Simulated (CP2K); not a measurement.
## Near-edge X-ray absorption of azulene by TDDFT

Aim: the absorption lines of gas-phase azulene (C K edge), atom by atom, and how they depend on functional, basis and the core-level correction.

Main program and level: CP2K 2026.2; linear-response TDDFT with core-valence separation, all-electron GAPW.

## (1) The structure

Bond lengths: C1–C2 1.341 Å, C2–C3 1.446 Å, C3–C4 1.339 Å, C4–C5 1.452 Å, C5–C6 1.341 Å, C6–C7 1.450 Å, C4–C8 1.459 Å, C7–C8 1.349 Å, C8–C9 1.438 Å, C1–C10 1.446 Å, C9–C10 1.340 Å, C1–H11 1.090 Å, C2–H12 1.090 Å, C3–H13 1.089 Å. Angles: C1–C2–C3 129.5°, C1–C2–H12 117.0°, C3–C2–H12 113.5°, C2–C1–C10 129.8°, C2–C1–H11 116.8°, C10–C1–H11 113.4°, C2–C3–C4 127.7°, C2–C3–H13 114.0°, C4–C3–H13 118.3°, C3–C4–C5 124.2°, C3–C4–C8 127.6°, C5–C4–C8 108.2°, C4–C5–C6 106.8°, C4–C5–H14 126.2°.

## (2) Relaxing the start structure

The start structure is a rough guess, built from the bonding pattern.

Input file run.inp:

```
&GLOBAL
  PROJECT mol
  RUN_TYPE GEO_OPT
  PRINT_LEVEL LOW
  PREFERRED_DIAG_LIBRARY SCALAPACK
&END GLOBAL
&MOTION
  &GEO_OPT
    OPTIMIZER BFGS
    MAX_ITER 60
    MAX_FORCE 6.0E-4
    MAX_DR 6.0E-3
    RMS_DR 3.0E-3
  &END GEO_OPT
&END MOTION
&FORCE_EVAL
  &DFT
    BASIS_SET_FILE_NAME BASIS_MOLOPT_UZH
    POTENTIAL_FILE_NAME POTENTIAL_UZH
    CHARGE 0
    &MGRID
      CUTOFF 320
      REL_CUTOFF 40
    &END MGRID
    &SCF
      EPS_SCF 1.0E-6
      MAX_SCF 60
    &END SCF
    &XC
      &XC_FUNCTIONAL PBE
      &END XC_FUNCTIONAL
    &END XC
  &END DFT
  &SUBSYS
    &CELL
      ABC 15 15 15
      PERIODIC XYZ
    &END CELL
    &TOPOLOGY
      &CENTER_COORDINATES
      &END CENTER_COORDINATES
    &END TOPOLOGY
    &COORD
      C    -2.386400   -0.455700    0.033600
      C    -2.040500    0.813300    0.295100
      C    -0.726900    1.415400    0.354400
      C     0.456000    0.820400    0.156000
      C     1.735400    1.502500    0.234900
      C     2.679100    0.585000   -0.021500
      C     2.045200   -0.695200   -0.269300
      C     0.705400   -0.580100   -0.168200
      C    -0.217800   -1.666200   -0.356700
      C    -1.553200   -1.598600   -0.266400
      H    -3.452000   -0.686700    0.042500
      H    -2.850100    1.515000    0.496200
      H    -0.737700    2.478300    0.590400
      H     1.886800    2.545700    0.457400
      H     3.744700    0.750400   -0.045000
      H     2.597500   -1.593600   -0.499300
      H     0.225200   -2.631000   -0.595300
      H    -2.110600   -2.519000   -0.438800
    &END COORD
    &KIND C
      BASIS_SET TZV2P-MOLOPT-PBE-GTH-q4
      POTENTIAL GTH-PBE-q4
    &END KIND
    &KIND H
      BASIS_SET TZV2P-MOLOPT-PBE-GTH-q1
      POTENTIAL GTH-PBE-q1
    &END KIND
  &END SUBSYS
&END FORCE_EVAL
```

Started as:

```console
$ OMP_NUM_THREADS=2 cp2k.psmp -i run.inp -o run.out
```

Numbers of over 12 decimals in the logs are rounded to 6 here.

What it wrote:

```text
 [... set-up and first SCF ...]
    22 DIIS/Diag.  0.70E-06    1.7     0.00000088       -61.5689192353  3.13E-13
  *** SCF run converged in    22 steps ***
  Electronic density on regular grids:        -47.9999999998        0.0000000002
  Core density on regular grids:               47.9999999961       -0.0000000039
  Total charge density on r-space grids:       -0.0000000037
  Total charge density g-space grids:          -0.0000000037
  Overlap energy of the core charge distribution:               7.06914e-06
[...]
Total charge density on r-space grids:       -0.0000000036
  Total charge density g-space grids:          -0.0000000036
  Overlap energy of the core charge distribution:               4.44228e-06
  Self energy of the core charge distribution:               -144.567593
  Core Hamiltonian energy:                                     45.525814
  Hartree energy:                                              57.660585
  Exchange-correlation energy:                                -20.202378
  Total energy:                                               -61.583567
 ENERGY| Total FORCE_EVAL ( QS ) energy [hartree]            -61.583567
```

Elapsed: 4.5 min, on 2 threads of Arm Neoverse V2, shared host; peak memory 1.6 GiB; 7.6 min of CPU time.

The optimisation converged. Bond lengths (Å): C1–C2 1.401, C1–C10 1.400, C2–C3 1.402, C3–C4 1.394, C4–C5 1.409, C4–C8 1.500, C5–C6 1.408, C6–C7 1.408, C7–C8 1.409, C8–C9 1.394, C9–C10 1.401, C–H 1.087 to 1.094.

## (3) C K edge, PBEh(45%), aug-cc-pVDZ

One atom of each bonding pattern is excited: C1 (bonded to 2 C and H), C2 (bonded to 2 C and H), C3 (bonded to 2 C and H), C4 (bonded to 3 C), C5 (bonded to 2 C and H) and C6 (bonded to 2 C and H).

Input file run.inp:

```
&GLOBAL
  PROJECT mol
  RUN_TYPE ENERGY
  PRINT_LEVEL LOW
  PREFERRED_DIAG_LIBRARY SCALAPACK
&END GLOBAL
&FORCE_EVAL
  &DFT
    BASIS_SET_FILE_NAME EMSL_BASIS_SETS
    POTENTIAL_FILE_NAME POTENTIAL
    AUTO_BASIS RI_XAS MEDIUM
    CHARGE 0
    &MGRID
      CUTOFF 300
      REL_CUTOFF 50
      NGRIDS 5
    &END MGRID
    &QS
      METHOD GAPW
    &END QS
    &POISSON
      PERIODIC NONE
      PSOLVER WAVELET
    &END POISSON
    &SCF
      SCF_GUESS ATOMIC
      EPS_SCF 1.0E-07
      MAX_SCF 60
    &END SCF
    &XC
      &XC_FUNCTIONAL
        &HYB_GGA_XC_PBEH
          _BETA 0.45
        &END HYB_GGA_XC_PBEH
      &END XC_FUNCTIONAL
      &HF
        FRACTION 0.45
        &MEMORY
          MAX_MEMORY 6000
        &END MEMORY
      &END HF
    &END XC
    &XAS_TDP
      &DONOR_STATES
        DEFINE_EXCITED BY_INDEX
        ATOM_LIST 1 2 3 4 5 6
        STATE_TYPES 1s 1s 1s 1s 1s 1s
        N_SEARCH 10
        LOCALIZE
      &END DONOR_STATES
      TAMM_DANCOFF T
      N_EXCITED 30
      GRID C 150 200
      &KERNEL
        RI_REGION 3
        &XC_FUNCTIONAL
          &HYB_GGA_XC_PBEH
            _BETA 0.45
          &END HYB_GGA_XC_PBEH
        &END XC_FUNCTIONAL
        &EXACT_EXCHANGE
          FRACTION 0.45
        &END EXACT_EXCHANGE
      &END KERNEL
    &END XAS_TDP
    &LOCALIZE
    &END LOCALIZE
  &END DFT
  &SUBSYS
    &CELL
      ABC 16 16 16
      PERIODIC NONE
    &END CELL
    &TOPOLOGY
      &CENTER_COORDINATES
      &END CENTER_COORDINATES
    &END TOPOLOGY
    &COORD
      C    -2.408317   -0.478469    0.028313
      C    -2.061479    0.850894    0.302717
      C    -0.787955    1.433160    0.362276
      C     0.455893    0.838117    0.160288
      C     1.706711    1.483463    0.235138
      C     2.714726    0.536707   -0.031625
      C     2.133961   -0.721557   -0.280655
      C     0.734448   -0.597485   -0.174812
      C    -0.191583   -1.624248   -0.351630
      C    -1.588530   -1.575901   -0.261260
      H    -3.479870   -0.690897    0.043348
      H    -2.897541    1.523529    0.500452
      H    -0.763555    2.500943    0.598537
      H     1.856203    2.536388    0.459543
      H     3.782309    0.747748   -0.045751
      H     2.664427   -1.641038   -0.514189
      H     0.236875   -2.601827   -0.591287
      H    -2.106724   -2.519527   -0.439403
    &END COORD
    &KIND C
      BASIS_SET aug-cc-pVDZ
      POTENTIAL ALL
    &END KIND
    &KIND H
      BASIS_SET aug-cc-pVDZ
      POTENTIAL ALL
    &END KIND
  &END SUBSYS
&END FORCE_EVAL
```

What it wrote:

```text
[banner, memory and clock lines left out]
 [... set-up lines ...]
 [... banner ...]
 TOTAL NUMBERS AND MAXIMUM NUMBERS
  Total number of            - Atomic kinds:                                   2
                             - Atoms:                                         18
                             - Shell sets:                                   120
                             - Shells:                                       130
                             - Primitive Cartesian functions:                226
                             - Cartesian basis functions:                    322
                             - Spherical basis functions:                    302
  Maximum angular momentum of the orbital basis functions:                     2
 SCF PARAMETERS         Density guess:                                    ATOMIC
                        max_scf:                                              60
                        max_scf_history:                                       0
                        max_diis:                                              4
                        eps_scf:                                        1.00E-07
                        eps_scf_history:                                0.00E+00
                        eps_diis:                                       1.00E-01
                        eps_eigval:                                     1.00E-05
                        level_shift [a.u.]:                             0.000000
                        Mixing method:                           DIRECT_P_MIXING
                        No outer SCF
 Extrapolation method: initial_guess
 Number of electrons:                                                         68
 Number of occupied orbitals:                                                 34
 Number of molecular orbitals:                                                34
 Number of orbital functions:                                                302
 Number of independent orbital functions:                                    302
 SCF WAVEFUNCTION OPTIMIZATION
  Step     Update method      Time    Convergence         Total energy    Change
     1 P_Mix/Diag. 0.40E+00   56.8     6.03484417      -388.8813130170 -3.89E+02
     2 P_Mix/Diag. 0.40E+00    9.5     3.79292983      -387.1231615717  1.76E+00
     3 P_Mix/Diag. 0.40E+00    9.4     2.35311624      -386.3089151704  8.14E-01
     4 P_Mix/Diag. 0.40E+00    9.4     1.44107503      -385.9121248819  3.97E-01
     5 P_Mix/Diag. 0.40E+00    9.4     0.87747745      -385.7081625060  2.04E-01
     6 P_Mix/Diag. 0.40E+00    9.5     0.53117773      -385.5984361322  1.10E-01
     7 P_Mix/Diag. 0.40E+00    9.4     0.32011983      -385.5373037158  6.11E-02
     8 P_Mix/Diag. 0.40E+00    9.4     0.19213451      -385.5023803346  3.49E-02
     9 P_Mix/Diag. 0.40E+00    9.4     0.11487776      -385.4820855235  2.03E-02
    10 P_Mix/Diag. 0.40E+00    9.6     0.06842135      -385.4701577085  1.19E-02
    11 DIIS/Diag.  0.53E-03    9.5     0.05102945      -385.4630958305  7.06E-03
    12 DIIS/Diag.  0.18E-04    9.4     0.00014458      -385.4526522355  1.04E-02
    13 DIIS/Diag.  0.12E-04    9.4     0.00006414      -385.4526522410 -5.50E-09
    14 DIIS/Diag.  0.14E-04    9.5     0.00004280      -385.4526522419 -8.20E-10
    15 DIIS/Diag.  0.36E-05    9.4     0.00001872      -385.4526522425 -6.79E-10
    16 DIIS/Diag.  0.94E-06    9.4     0.00000422      -385.4526522426 -4.87E-11
    17 DIIS/Diag.  0.29E-06    9.3     0.00000102      -385.4526522426 -4.55E-12
    18 DIIS/Diag.  0.74E-07    9.3     0.00000020      -385.4526522426 -4.55E-13
    19 DIIS/Diag.  0.51E-07    9.3     0.00000015      -385.4526522426  2.84E-13
    20 DIIS/Diag.  0.16E-07    9.3     0.00000003      -385.4526522426 -2.27E-13
  *** SCF run converged in    20 steps ***
  Electronic density on regular grids:        -49.3682115086       18.6317884914
  Core density on regular grids:               68.0000000000       -0.0000000000
  Hard and soft densities (Lebedev):         -480.1601428810     -461.5283538282
  Total Rho_soft + Rho1_hard - Rho1_soft      -68.0000005615
  Total charge density (r-space):              -0.0000005615
  Total Rho_soft + Rho0_soft (g-space):        -0.0000006592
  Overlap energy of the core charge distribution:               1.76586e-05
  Self energy of the core charge distribution:               -302.411258
  Core Hamiltonian energy:                                    -69.712470
  Hartree energy:                                             123.815646
  Exchange-correlation energy:                                -12.455014
  Hartree-Fock Exchange energy:                               -24.574719
  GAPW| Exc from hard and soft atomic rho1:                   -19.731890
  GAPW| local Eh = 1 center integrals:                        -80.382965
  Total energy:                                              -385.452652
  !===========================================================================!
  !                              XAS TDP                                      !
  !    Starting TDDFPT driven X-rays absorption spectroscopy calculations     !
  !===========================================================================!
  # Create and initialize the XAS_TDP environment
 LOCALIZE| The spread relative to a set of orbitals is computed
[...]
# Diagonalize localized MOs wrt the KS matrix in the subspace of each excited
    atom for better donor state identification.
  # Assign the relevant subset of the   10  lowest energy MOs to excited atoms
                    Associated    Associated        Distance to   MO spread (Ang^2)
  Spin  MO index    atom index     atom kind    MO center (Ang)   -w_i ln(|z_ij|^2)
     1         1             3             C          7.217E-06           2.757E-02
     1         3             1             C          7.035E-06           2.757E-02
     1         4             2             C          2.361E-06           2.757E-02
     1         6             4             C          1.187E-05           2.757E-02
     1         8             6             C          1.289E-06           2.757E-02
     1         9             5             C          1.489E-05           2.757E-02
  # Integrating the xc kernel on the atomic grids ...
      Excited atom, natoms in RI_REGION:
                 1                    8
                 2                    8
                 3                    9
                 4                   10
                 5                    9
                 6                    8
  # Computing the RI 3-center Coulomb integrals ...
  # Computing the RI 3-center Exchange integrals for batch    1(/   3) of 2 atoms of kind: C
  # Start of calculations for donor state of type 1s for atom   4 of kind C
    The following localized MO(s) have been associated with the donor state(s)
    based on the overlap with the components of a minimal STO basis:
                                             Spin   MO index     overlap(sum)
                                                1          6          0.96931
    The next best overlap for spin 1 is 0.00000 for MO with index    1
    Mulliken population analysis retricted to the associated MO(s) yields:
                                                  Spin  MO index     charge
                                                     1         6      0.967
    Calculations done:
    First singlet XAS excitation energy (eV):                280.722291
  # Start of calculations for donor state of type 1s for atom   6 of kind C
    The following localized MO(s) have been associated with the donor state(s)
    based on the overlap with the components of a minimal STO basis:
                                             Spin   MO index     overlap(sum)
                                                1          8          0.97775
    The next best overlap for spin 1 is 0.00000 for MO with index    1
    Mulliken population analysis retricted to the associated MO(s) yields:
                                                  Spin  MO index     charge
                                                     1         8      0.976
    Calculations done:
    First singlet XAS excitation energy (eV):                280.778384
  # Computing the RI 3-center Exchange integrals for batch    2(/   3) of 2 atoms of kind: C
  # Start of calculations for donor state of type 1s for atom   3 of kind C
    The following localized MO(s) have been associated with the donor state(s)
    based on the overlap with the components of a minimal STO basis:
                                             Spin   MO index     overlap(sum)
                                                1          1          0.97931
    The next best overlap for spin 1 is 0.00000 for MO with index    1
    Mulliken population analysis retricted to the associated MO(s) yields:
                                                  Spin  MO index     charge
                                                     1         1      0.978
    Calculations done:
    First singlet XAS excitation energy (eV):                280.582521
  # Start of calculations for donor state of type 1s for atom   5 of kind C
    The following localized MO(s) have been associated with the donor state(s)
    based on the overlap with the components of a minimal STO basis:
                                             Spin   MO index     overlap(sum)
                                                1          9          0.96728
    The next best overlap for spin 1 is 0.00000 for MO with index    1
    Mulliken population analysis retricted to the associated MO(s) yields:
                                                  Spin  MO index     charge
                                                     1         9      0.965
    Calculations done:
    First singlet XAS excitation energy (eV):                281.102168
  # Computing the RI 3-center Exchange integrals for batch    3(/   3) of 2 atoms of kind: C
  # Start of calculations for donor state of type 1s for atom   1 of kind C
    The following localized MO(s) have been associated with the donor state(s)
    based on the overlap with the components of a minimal STO basis:
                                             Spin   MO index     overlap(sum)
                                                1          3          0.97651
    The next best overlap for spin 1 is 0.00000 for MO with index    1
    Mulliken population analysis retricted to the associated MO(s) yields:
                                                  Spin  MO index     charge
                                                     1         3      0.975
    Calculations done:
    First singlet XAS excitation energy (eV):                280.684357
  # Start of calculations for donor state of type 1s for atom   2 of kind C
    The following localized MO(s) have been associated with the donor state(s)
    based on the overlap with the components of a minimal STO basis:
                                             Spin   MO index     overlap(sum)
                                                1          4          0.97481
    The next best overlap for spin 1 is 0.00000 for MO with index    1
    Mulliken population analysis retricted to the associated MO(s) yields:
                                                  Spin  MO index     charge
                                                     1         4      0.973
    Calculations done:
    First singlet XAS excitation energy (eV):                281.245733
  !===========================================================================!
  !     End of TDDFPT driven X-rays absorption spectroscopy calculations      !
  !===========================================================================!
 ENERGY| Total FORCE_EVAL ( QS ) energy [hartree]           -385.452652
```

Elapsed: 4.6 min, on 2 threads; peak memory 5.8 GiB.

(Part 1 of 4 ends here.)

[Banner, clock and machine lines of the logs are left out without a mark of their own.]

[Logs are printed without paths, hosts, clocks, repeated set-up lines and the standing remarks that a program may print on its own settings, such as how far it seeks lower states.]

[Hosts, paths, dates, database ids (printed as entryN), source tags and the programs' standing remarks are cut or masked in the printed files.]
